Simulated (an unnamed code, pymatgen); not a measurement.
## Li₂ZrNiS₄: diffraction from a script

Aim: the powder lines of Li2ZrNiS4, from the structure by a short script. A made-up structure: cell and coordinates come from a PBE relaxation of a made-up starting structure.

Library: pymatgen 2026.9.24; kinematic powder neutron diffraction, constant wavelength, bound coherent scattering lengths of natural elements, Lorentz factor 1/(sin² θ cos θ), nuclear scattering alone.

## Run 1: neutrons of λ = 2.52 Å

run.py:

```python
from pymatgen.analysis.diffraction.neutron import NDCalculator
from pymatgen.core import Lattice, Structure

s = Structure.from_spacegroup(
    "P2/m", Lattice.from_parameters(6.13531, 3.63656, 6.42901, 90, 108.80424, 90),
    ["Zr", "Ni", "S", "S", "Li", "Li"],
    [[0.5, 0, 0.5],
     [0, 0.5, 0.5],
     [0.75151, 0.5, 0.74374],
     [0.22759, 0, 0.7268],
     [0.5, 0.5, 0],
     [0, 0, 0]], tol=1e-3)
print(s.composition.formula, "|", len(s), "sites | density %.3f g/cm^3" % s.density)
calc = NDCalculator(wavelength=2.52, debye_waller_factors={"Zr": 1.14, "Ni": 1.48, "S": 1.63, "Li": 1.99})
pat = calc.get_pattern(s, two_theta_range=(10, 80))
print("two_theta,d_spacing,intensity,reflections")
for tt, d, i, hkls in zip(pat.x, pat.d_hkls, pat.y, pat.hkls):
    if i < 1:
        continue
    print(f"{tt:.3f},{d:.4f},{i:.2f}," + " ".join("(" + " ".join(map(str, h["hkl"])) + ")x%d" % h["multiplicity"] for h in hkls))
```

```console
$ python run.py
```

```text
Li2 Zr1 Ni1 S4 | 8 sites | density 3.572 g/cm^3
two_theta,d_spacing,intensity,reflections
23.898,6.0859,100.00,(0 0 1)x2
25.060,5.8078,2.89,(1 0 0)x2
28.592,5.1027,1.38,(1 0 -1)x2
48.259,3.0822,43.94,(1 1 0)x4
49.189,3.0274,23.72,(2 0 -1)x2
58.525,2.5777,45.78,(1 1 1)x4
59.189,2.5513,22.82,(2 0 -2)x2
63.980,2.3784,25.18,(1 1 -2)x4
65.044,2.3436,10.92,(2 0 1)x2
76.795,2.0286,7.90,(0 0 3)x2
78.052,2.0010,26.82,(1 1 2)x4
78.499,1.9915,12.10,(2 0 -3)x2
79.524,1.9700,1.22,(2 1 1)x4
```

Run time: 1.7 s on 4 threads of Arm Neoverse V1, with other jobs on the host, peak memory 0.22 GiB.

13 lines are printed; the strongest is 001 at 23.90° (d = 6.086 Å).

**Reading.** The cell of run 1 is monoclinic, P2/m. In the true structure no condition holds for general hkl: the lattice is primitive. The space group sets no further condition on zones or rows. Absences alone leave P2, Pm and P2/m; intensities must choose among them. The listed lines don't settle it: they also obey conditions that the true group lacks (for one, 0k0: k=2n), since the lines that break them are weak, overlapped or out of range. Groups such as P2_1 and P2_1/m, each with conditions of its own, can't be excluded from this list.

[Logs are printed without paths, hosts, clocks, repeated set-up lines and the standing remarks that a program may print on its own settings, such as how far it seeks lower states.]

[A formula made up here can match a known compound.]
